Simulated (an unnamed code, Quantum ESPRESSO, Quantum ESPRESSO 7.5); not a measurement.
# F-SiC-F chair, 1 layer against a metal electrode

Aim: potential against charge for F-SiC-F chair, 1 layer facing a metal electrode, and the capacitance that follows.

Main program and level: Quantum ESPRESSO 7.5; plane-wave DFT, PBE, GBRV ultrasoft pseudopotentials (geometry by the unnamed code with PAW datasets; geometry under PBE).

### 1. Set-up

The cell holds 4 atoms: 2 F, 1 C and 1 Si. Cell: a = 3.086 Å, b = 3.086 Å, c = 19.633 Å, α = 90.0°, β = 90.0°, γ = 120.0°. Vacuum lies along c.

This sheet is a model structure: its symmetry is held, and its stability is not tested here.

### 2. Relaxation with the unnamed code

The geometry comes first, from a plane-wave PAW code, so that the later runs on this slab share one structure.

File input.yaml:

```yaml
crystal:
  lattice:
    - [3.0855, 0.0, 0.0]
    - [-1.54275, 2.6721213834, 0.0]
    - [0.0, 0.0, 19.6333333333]
  atoms:
    - { symbol: F, position: [0.6666666667, 0.3333333333, 0.4074702886] }
    - { symbol: C, position: [0.6666666667, 0.3333333333, 0.4752122241] }
    - { symbol: Si, position: [0.3333333333, 0.6666666667, 0.5069609508] }
    - { symbol: F, position: [0.3333333333, 0.6666666667, 0.5925297114] }
kpoints:
  mp_grid: { grid: [12, 12, 1] }
hamiltonian:
  xc: pbe
scf:
  occupations: { method: fermi_dirac, width: 0.05 }
  convergence: { dr2_threshold: 1.0e-08 }
efield:
  axis: 3
  dipole_correction: true
  ramp_position: 0.97
  ramp_width: 0.04
relax:
  f_tol: 0.01
  cell: { fix: [c, alpha, beta] }
output:
  write_potential: true
  write_density: true
  volumetric_format: npy
```

Started as:

```sh
> dft run input.yaml --threads 2 --pin off --max-ram 4096MiB --backend cpu --events-out ev --progress --plain --runs-dir out
```

Numbers of over 12 decimals in the logs are rounded to 6 here.

The log of the run:

```text
Warning: relax.cell: scf.convergence.dr2_threshold = 1e-8 eV is looser than the 4e-10 eV advised for a relaxation that steers and ends on the stress (1e-10 eV for each atom of the cell: 4). What an SCF threshold leaves in a stress goes as its square root, and in the free energy as the threshold itself, and one threshold admits the most on a small cell: [figures from the program's tests cut] Set scf.convergence.dr2_threshold to 4e-10 eV or tighter. The threshold is an SCF's pass mark: one that does not reach it within its budget of iterations ends unconverged, or closes short of it on a stop that the run arms, and scf.convergence.dr2_threshold's page says what that costs each kind of run
Engine: dft, aarch64-unknown-linux-gnu
Pseudopotentials: kind: paw
Pseudopotential: F, paw, valence charge 7, recommended cutoff 420 eV (normal), F.paw
Pseudopotential: C, paw, valence charge 4, recommended cutoff 420 eV (normal), C.paw
Pseudopotential: Si, paw, valence charge 4, recommended cutoff 420 eV (normal), Si.paw
Functional definition: PBE
  parameter kappa = 0.804
  parameter beta = 0.066725
  exchange = pbe_x(kappa = kappa, mu = beta*pi^2/3)
  correlation = pbe_c(beta = beta)
Crystal: 4 atoms, lattice volume = 161.874 Å³
Basis set: ecut = 420 eV, 3161 PW (Γ), exchange–correlation on 48×48×270 points (8 copies of the dense FFT grid, shifted against one another)
Bands: 15, of which v1, the nominal top of the filled ones, is band 11 counted from 1 (10 counted from 0)
Symmetry: 6 space group operations
Space group: P3m1 (ITA 156), of the structure as read, at distance tolerance 5.4e-5 Å
k-points: 19 of 144 (time reversal used)
Non-local potential: F, projectors of the file, l = 0: 2, l = 1: 2, l = 2: 1
Non-local potential: C, projectors of the file, l = 0: 2, l = 1: 2, l = 2: 1
Non-local potential: Si, projectors of the file, l = 0: 2, l = 1: 2, l = 2: 2
PAW form: soft (Blöchl's): semilocal exchange-correlation on the pseudo side does not see the compensation charge
PAW one-centre angular grid: F, 110 points (default); XC on 64 Gauss nodes
PAW one-centre angular grid: C, 110 points (default); XC on 64 Gauss nodes
PAW one-centre angular grid: Si, 110 points (default); XC on 64 Gauss nodes
Initial density: superposition of atomic densities (neutral atoms: chi_scale 0, normalization atom), corrected by the library's trained network
Initial wavefunctions: pseudopotential atomic-orbital guess
Functional: x = pbe(κ = 0.804, μ = 0.219515), c = pbe(β = 0.066725)
SCF iter   1: F=—  HF=-2502.925283 eV  |F-HF|=—  |Δ(HF+E_count)|=         —  Δρ=5.57e-3  dr2=1.47e-1  ethr=1.77e-3  p=-0.123 e·Å  D=-1.37e-1 V/Å  ΔV_dip=2.69 eV  dr2_dipole=2.48e-2  V_vac-E_F(+/−)=7.22/4.53 eV  ⟨swp⟩=8.1  Hψ=2087  notcnv=0
efield: sawtooth ramp at fractional position 0.9700 (set: `efield.ramp_position`, or a place that a band, a saddle search or an elastic batch's reference lends), width 0.0400; the density the first Hamiltonian is built on has a dipole p = -0.123 e·Å; the dipole correction subtracts the counter field D = -1.37e-1 V/Å, which shifts the + side's vacuum level by +2.69 eV against the − side's; the planar-averaged density in the ramp window peaks in size at 1.0e-5 e/Å³
preconditioner: auto → none  [insulator: Δε(μ)=1.747 eV  Ē_g=13.971 eV  σ=0.050 eV  W_gap=1.00  n_scr=12 (ndim 8)  ℏωp=13.1 eV  f_vac=0.688  D(μ)=0.00/eV (n_scr^D=0)  ε∞_Penn≈1.9]
SCF iter   2: F=—  HF=-2502.934793 eV  |F-HF|=—  |Δ(HF+E_count)|=   9.51e-3  Δρ=9.21e-3  dr2=2.13e-1  ethr=6.67e-4  p=-0.017 e·Å  D=-1.95e-2 V/Å  ΔV_dip=0.38 eV  dr2_dipole=3.09e-2  V_vac-E_F(+/−)=6.28/5.90 eV  ⟨swp⟩=4.2  Hψ=781  notcnv=0
SCF iter   3: F=—  HF=-2502.885930 eV  |F-HF|=—  |Δ(HF+E_count)|=   4.89e-2  Δρ=2.17e-3  dr2=4.02e-3  ethr=6.67e-4  p=-0.067 e·Å  D=-7.44e-2 V/Å  ΔV_dip=1.46 eV  dr2_dipole=4.67e-5  V_vac-E_F(+/−)=6.89/5.43 eV  ⟨swp⟩=3.4  Hψ=600  notcnv=0
SCF iter   4: F=—  HF=-2502.886255 eV  |F-HF|=—  |Δ(HF+E_count)|=   3.25e-4  Δρ=9.14e-4  dr2=9.00e-4  ethr=1.83e-5  p=-0.065 e·Å  D=-7.24e-2 V/Å  ΔV_dip=1.42 eV  dr2_dipole=1.34e-5  V_vac-E_F(+/−)=6.96/5.54 eV  ⟨swp⟩=2.2  Hψ=587  notcnv=0
SCF iter   5: F=—  HF=-2502.886385 eV  |F-HF|=—  |Δ(HF+E_count)|=   1.30e-4  Δρ=2.14e-4  dr2=3.51e-5  ethr=4.09e-6  p=-0.065 e·Å  D=-7.25e-2 V/Å  ΔV_dip=1.42 eV  dr2_dipole=2.50e-7  V_vac-E_F(+/−)=7.03/5.61 eV  ⟨swp⟩=2.5  Hψ=488  notcnv=0
SCF iter   6: F=—  HF=-2502.886283 eV  |F-HF|=—  |Δ(HF+E_count)|=   1.01e-4  Δρ=4.67e-5  dr2=1.59e-6  ethr=1.60e-7  p=-0.065 e·Å  D=-7.26e-2 V/Å  ΔV_dip=1.43 eV  dr2_dipole=5.18e-9  V_vac-E_F(+/−)=7.04/5.61 eV  ⟨swp⟩=2.1  Hψ=508  notcnv=0
SCF iter   7: F=—  HF=-2502.886323 eV  |F-HF|=—  |Δ(HF+E_count)|=   3.99e-5  Δρ=1.34e-5  dr2=1.21e-7  ethr=7.24e-9  p=-0.065 e·Å  D=-7.26e-2 V/Å  ΔV_dip=1.43 eV  dr2_dipole=1.28e-9  V_vac-E_F(+/−)=7.04/5.61 eV  ⟨swp⟩=2.1  Hψ=519  notcnv=0
SCF iter   8: F=—  HF=-2502.886324 eV  |F-HF|=—  |Δ(HF+E_count)|=   3.96e-7  Δρ=3.49e-6  dr2=1.96e-8  ethr=5.52e-10  p=-0.065 e·Å  D=-7.26e-2 V/Å  ΔV_dip=1.43 eV  dr2_dipole=1.84e-10  V_vac-E_F(+/−)=7.04/5.61 eV  ⟨swp⟩=2.0  Hψ=477  notcnv=0
SCF iter   9: F=-2502.886324 eV  HF=-2502.886324 eV  |F-HF|=6.08e-10  |Δ(HF+E_count)|=   5.43e-9  Δρ=1.11e-6  dr2=7.91e-10  ethr=4.55e-11  p=-0.065 e·Å  D=-7.26e-2 V/Å  ΔV_dip=1.43 eV  dr2_dipole=9.91e-13  V_vac-E_F(+/−)=7.04/5.61 eV  ⟨swp⟩=9.7  Hψ=1988  notcnv=0
SCF 1 converged in 9 iterations: F = -2502.886324 eV  dr2 = 7.91e-10
  greatest PAW one-centre occupation: 0.933 electrons in one spin orbital (limit 2), on the F atom at site 0 (counted from 0), in its partial waves of l = 0
relax step   1: F+E_penalty+E_count = -2502.88632371 eV  Δ(F+E_penalty+E_count) = +0.000e0 eV  max|allowed force component| = 3.780e0 eV/Å  Δτ_max = 0.0000 Å  P = +1.888 GPa  Ω = 161.874 Å³  fix = [c, alpha, beta]  reactions: c +1.448 GPa  (9 SCF iters, accepted)
Crystal: 4 atoms, lattice volume = 166.621 Å³
Basis set: ecut = 420 eV, 3209 PW (Γ), exchange–correlation on 48×48×270 points (8 copies of the dense FFT grid, shifted against one another)
Initial density: handed on by an earlier stage of this run
Initial wavefunctions: those handed on with the density
iter 1 solved again at ethr=2.11e-4 eV; its pass at ethr=3.10e-3 eV (dr2=4.63e-2 eV) is discarded
SCF iter   1: F=—  HF=-2503.129784 eV  |F-HF|=—  |Δ(HF+E_count)|=         —  Δρ=6.12e-3  dr2=4.72e-2  ethr=2.11e-4  p=-0.067 e·Å  D=-7.26e-2 V/Å  ΔV_dip=1.43 eV  dr2_dipole=2.78e-3  V_vac-E_F(+/−)=7.00/5.57 eV  ⟨swp⟩=1.7  Hψ=2192  notcnv=0
[...]
relax step   7: F+E_penalty+E_count = -2503.20680566 eV  Δ(F+E_penalty+E_count) = -1.492e-2 eV  max|allowed force component| = 2.177e-3 eV/Å  Δτ_max = 0.0000 Å  P = +0.149 GPa  Ω = 169.751 Å³  fix = [c, alpha, beta]  reactions: c +0.006 GPa  stress off target by 2.20e-1 GPa on what of the cell is left free  SCF on the basis re-selected at this cell (its energy is not comparable with the rows above)  (6 SCF iters)
[...]
relax step   8: F+E_penalty+E_count = -2503.20660546 eV  Δ(F+E_penalty+E_count) = +2.002e-4 eV  max|allowed force component| = 2.050e-2 eV/Å  Δτ_max = 0.0010 Å  P = +0.075 GPa  Ω = 170.349 Å³  energy of the carried Pulay correction = -7.647e-4 eV  fix = [c, alpha, beta]  reactions: c +0.047 GPa  (7 SCF iters, accepted)
[...]
relax step   9: F+E_penalty+E_count = -2503.20627601 eV  Δ(F+E_penalty+E_count) = +3.294e-4 eV  max|allowed force component| = 8.766e-3 eV/Å  Δτ_max = 0.0006 Å  P = +0.004 GPa  Ω = 170.688 Å³  energy of the carried Pulay correction = -1.206e-3 eV  fix = [c, alpha, beta]  reactions: c -0.012 GPa  (6 SCF iters, accepted)
iter 1 solved again at ethr=6.32e-7 eV; its pass at ethr=3.10e-3 eV (dr2=1.39e-4 eV) is discarded
SCF iter   1: F=—  HF=-2503.207606 eV  |F-HF|=—  |Δ(HF+E_count)|=         —  Δρ=5.32e-5  dr2=4.84e-7  ethr=6.32e-7  p=-0.004 e·Å  D=-4.32e-3 V/Å  ΔV_dip=0.08 eV  dr2_dipole=4.43e-10  V_vac-E_F(+/−)=6.57/6.48 eV  ⟨swp⟩=3.3  Hψ=2950  notcnv=0
efield: sawtooth ramp at fractional position 0.9700 (set: `efield.ramp_position`, or a place that a band, a saddle search or an elastic batch's reference lends), width 0.0400; the density the first Hamiltonian is built on has a dipole p = -0.004 e·Å; the dipole correction subtracts the counter field D = -4.32e-3 V/Å, which shifts the + side's vacuum level by +0.08 eV against the − side's; the planar-averaged density in the ramp window peaks in size at 8.1e-6 e/Å³
preconditioner: auto → none  [insulator: Δε(μ)=1.952 eV  Ē_g=12.062 eV  σ=0.050 eV  W_gap=1.00  n_scr=12 (ndim 8)  ℏωp=12.1 eV  f_vac=0.695  D(μ)=0.00/eV (n_scr^D=0)  ε∞_Penn≈2.0]
SCF iter   2: F=—  HF=-2503.207452 eV  |F-HF|=—  |Δ(HF+E_count)|=   1.54e-4  Δρ=2.56e-5  dr2=2.63e-7  ethr=2.20e-9  p=-0.004 e·Å  D=-4.33e-3 V/Å  ΔV_dip=0.09 eV  dr2_dipole=2.01e-9  V_vac-E_F(+/−)=6.57/6.48 eV  ⟨swp⟩=3.4  Hψ=617  notcnv=0
SCF iter   3: F=—  HF=-2503.207516 eV  |F-HF|=—  |Δ(HF+E_count)|=   6.39e-5  Δρ=1.48e-5  dr2=4.47e-8  ethr=1.19e-9  p=-0.004 e·Å  D=-4.30e-3 V/Å  ΔV_dip=0.08 eV  dr2_dipole=7.75e-10  V_vac-E_F(+/−)=6.57/6.48 eV  ⟨swp⟩=2.4  Hψ=491  notcnv=0
SCF iter   4: F=—  HF=-2503.207556 eV  |F-HF|=—  |Δ(HF+E_count)|=   4.03e-5  Δρ=6.16e-6  dr2=1.61e-8  ethr=2.03e-10  p=-0.004 e·Å  D=-4.32e-3 V/Å  ΔV_dip=0.08 eV  dr2_dipole=1.04e-9  V_vac-E_F(+/−)=6.57/6.48 eV  ⟨swp⟩=2.1  Hψ=437  notcnv=0
iter 5 met the thresholds in force, and the SCF goes on: an eigenvalue changes by 3.35 meV, over its tolerance of 3.16 meV (output.eigenvalues, Limitations)
SCF iter   5: F=-2503.207572 eV  HF=-2503.207569 eV  |F-HF|=2.32e-6  |Δ(HF+E_count)|=   1.30e-5  Δρ=1.75e-6  dr2=2.63e-9  ethr=4.55e-11  p=-0.004 e·Å  D=-4.30e-3 V/Å  ΔV_dip=0.08 eV  dr2_dipole=3.74e-10  V_vac-E_F(+/−)=6.57/6.48 eV  ⟨swp⟩=14.3  Hψ=2377  notcnv=0
SCF iter   6: F=-2503.207572 eV  HF=-2503.207571 eV  |F-HF|=6.01e-7  |Δ(HF+E_count)|=   1.73e-6  Δρ=6.18e-7  dr2=2.21e-10  ethr=1.20e-11  p=-0.004 e·Å  D=-4.31e-3 V/Å  ΔV_dip=0.08 eV  dr2_dipole=1.43e-11  V_vac-E_F(+/−)=6.57/6.48 eV  ⟨swp⟩=8.2  Hψ=2009  notcnv=0
SCF 10 converged in 6 iterations: F = -2503.207572 eV  dr2 = 2.21e-10
relax step  10: F+E_penalty+E_count = -2503.20757163 eV  Δ(F+E_penalty+E_count) = -1.296e-3 eV  max|allowed force component| = 8.428e-3 eV/Å  Δτ_max = 0.0000 Å  P = +0.009 GPa  Ω = 170.688 Å³  fix = [c, alpha, beta]  reactions: c -0.013 GPa  stress off target by 2.04e-2 GPa on what of the cell is left free  SCF on the basis re-selected at this cell (its energy is not comparable with the rows above)  (6 SCF iters)
basis re-selected at this cell: Δ(F+E_penalty+E_count) = -1.296e-3 eV, ΔP = +0.005 GPa vs the last step (what re-selecting the basis moved, of the pressure what is left beyond the Pulay correction that the steps carried, after the strain that the cell walked since its last selection, with what the two solves' SCF thresholds leave and, on support functions, any second-order correction that the steps lacked; it is no m [...]
WARN: The output density's exchange-correlation potential varies sharply where the density is thin. Do not read a vacuum level from v_tot or v_xc, or from such a field of the output density. On a cell that repeats whose density bears no net charge and no dipole along the vacuum's axis use v_es (v_loc + v_h of the components); under efield.dipole_correction with no amplitude use v_es + v_field, which holds any externa [...]
SCF converged after 6 iterations
an eigenvalue changed by more than its tolerance at an iteration that met the thresholds in force, so the SCF went on 1 time: the last check found none over its tolerance
Free energy (F): -2503.207572 eV
Harris-Foulkes:  -2503.207571 eV  (|F-HF|=6.01e-7)
Internal energy: -2503.207572 eV  (E = F + TS)
E sigma→0 (E₀):  -2503.207572 eV
Fermi energy:    -3.264830 eV
Dipole field:    D = -0.004316 V/Å  (p = -0.004071 e·Å, saw-weighted, corrected)
Work function:   Φ+ = 6.5676 eV   Φ− = 6.4828 eV
Levels:          The Fermi level and band energies are counted from a zero that moves with the ramp; work functions are not
--- Per-component energies (eV) ---
  E_band       = -286.796403
  E_kinetic    = 544.381880
  E_local      = -10365.402121  (includes V_loc(G=0)·N_el)
  E_nonlocal   = 198.006271
  E_hartree    = 4893.541503
  E_xc         = -262.474364
  E_vxc        = -310.374430  (∫ρ·V_xc dr)
  E_paw        = -1012.426545  (= ΣΔE_a)
  E_vpaw       = -140.506932  (= ΣTr[D̂ρ^β])
  E_aug_tail   = 0.004129  (compensation charges beyond the density's cutoff)
  E_efield     = 0.000009  (sawtooth field / dipole correction)
  E_vefield    = 0.011441  (∫n·V_field dr)
  E_ewald      = 3501.161666
  E_smearing   = -0.000000  (= −TS)
  E_closure    = -0.000000  (closes the sum)
  Σ components = -2503.207572   (vs F -2503.207572, Δ=0.00e0)
--- Forces (eV/Å), atoms counted from 1 ---
  atom   1  F      0.00000000    -0.00000000    -0.00024376
  atom   2  C     -0.00000000     0.00000000     0.00350615
  atom   3  Si     0.00000000    -0.00000000     0.00517751
  atom   4  F      0.00000000    -0.00000000    -0.00842403
  max |Σ_I F_I| component: 1.59e-5 eV/Å
--- Stress (GPa, compression-positive) ---
        0.020356       0.000000       0.000000
        0.000000       0.020356      -0.000000
        0.000000      -0.000000      -0.013237
  P = ⅓ Tr σ = 0.0092 GPa (0.092 kbar)
--- Band table (eV; the first three rows and the last of 19) ---
  k-point 0: bands = [... 7 lower, -8.2839, -8.2839, -4.2662, -4.2662, -2.3148, 1.4067, 2.8459, 3.0549]
  k-point 1: bands = [... 7 lower, -8.3236, -8.2940, -4.6621, -4.3629, -2.0571, 1.6290, 2.8087, 3.0243]
  k-point 2: bands = [... 7 lower, -8.4299, -8.3256, -5.4697, -4.5959, -1.5427, 1.7404, 2.7999, 3.5199]
  k-point 18: bands = [... 7 lower, -9.0494, -8.4403, -7.1044, -6.6911, 2.0184, 2.8800, 3.3198, 4.7600]
--- Relaxed structure (8 steps of the walk, 8 accepted, 2 SCFs on fresh bases) ---
  F+E_penalty+E_count = -2503.20757163 eV   max|allowed force component| = 8.428e-3 eV/Å   (the final SCF, on the basis selected at the relaxed cell)
  cell:  # Å, volume = 170.6876 Å³
    - [3.168390, 0, 0]
    - [-1.584195, 2.743906, 0]
    - [0, 0, 19.6333333333]
  atoms:
    - { symbol: F, position: [0.666667, 0.333333, 0.405845] }
    - { symbol: C, position: [0.666667, 0.333333, 0.478913] }
    - { symbol: Si, position: [0.333333, 0.666667, 0.507886] }
    - { symbol: F, position: [0.333333, 0.666667, 0.589528] }
```

Run time: 19 s. Hardware: 2 threads of Arm Neoverse V2, shared host; peak memory 0.46 GiB.

The steps of the relaxation:

```csv
step,energy less that of the first step (eV),largest force component (eV/Å),pressure (GPa),volume (Å³)
1,0.0000,3.7796,1.89,161.87
2,-0.2272,1.6751,0.49,166.62
3,-0.2997,0.4743,0.26,170.43
4,-0.3049,0.1640,-0.03,169.76
5,-0.3055,0.0286,0.00,169.75
6,-0.3056,0.0003,-0.01,169.75
7*,-0.3205,0.0022,0.15,169.75
8,-0.3203,0.0205,0.07,170.35
9,-0.3200,0.0088,0.00,170.69
10*,-0.3212,0.0084,0.01,170.69
```

Relaxation steps marked * repeat the geometry before them on a plane-wave basis chosen anew for their cell, so energy and pressure can jump there.

Forces are held to the 6 operations that the run works with; a distortion that breaks them can't arise in this run.

```
cell as run  before  after  change
      a (Å)   3.086  3.168  +2.7 %
      b (Å)   3.086  3.168  +2.7 %
```

The atoms that moved most (Å, along periodic axes as changes of fractional coordinates times the final cell, across vacuum about the mean position):

```csv
atom,dx,dy,dz,length
C2,0.000,0.000,0.073,0.073
F4,0.000,0.000,-0.059,0.059
F1,0.000,0.000,-0.032,0.032
Si3,0.000,0.000,0.018,0.018
```

Final coordinates:

```xyz
4
Lattice="3.1684 0.0000 0.0000 -1.5842 2.7439 0.0000 0.0000 0.0000 19.6333" Properties=species:S:1:pos:R:3
F     1.5842    0.9146    7.9681
C     1.5842    0.9146    9.4027
Si    0.0000    1.8293    9.9715
F     0.0000    1.8293   11.5744
```

This step gave:

```
free energy                                                      : -2503.2076 eV
Fermi energy                                                     : -3.265 eV
gap by band count                                                : 1.951 eV
symmetry operations                                              : 6
dipole along the normal                                          : -0.004071 e·Å
vacuum level at the upper face over a Fermi level inside the gap : 6.568 eV
vacuum level at the lower face over a Fermi level inside the gap : 6.483 eV
```

[end of part 1 of 4]

[Logs are printed without paths, hosts, clocks, repeated set-up lines and the standing remarks that a program may print on its own settings, such as how far it seeks lower states.]

[Hosts, paths, dates, database ids (printed as entryN), source tags and the programs' standing remarks are cut or masked in the printed files.]

[Maps of the electrostatic potential energy from the unnamed code leave out the sawtooth potential of an applied field or a dipole correction, so their vacuum need not be flat; planar profiles and work functions include it.]
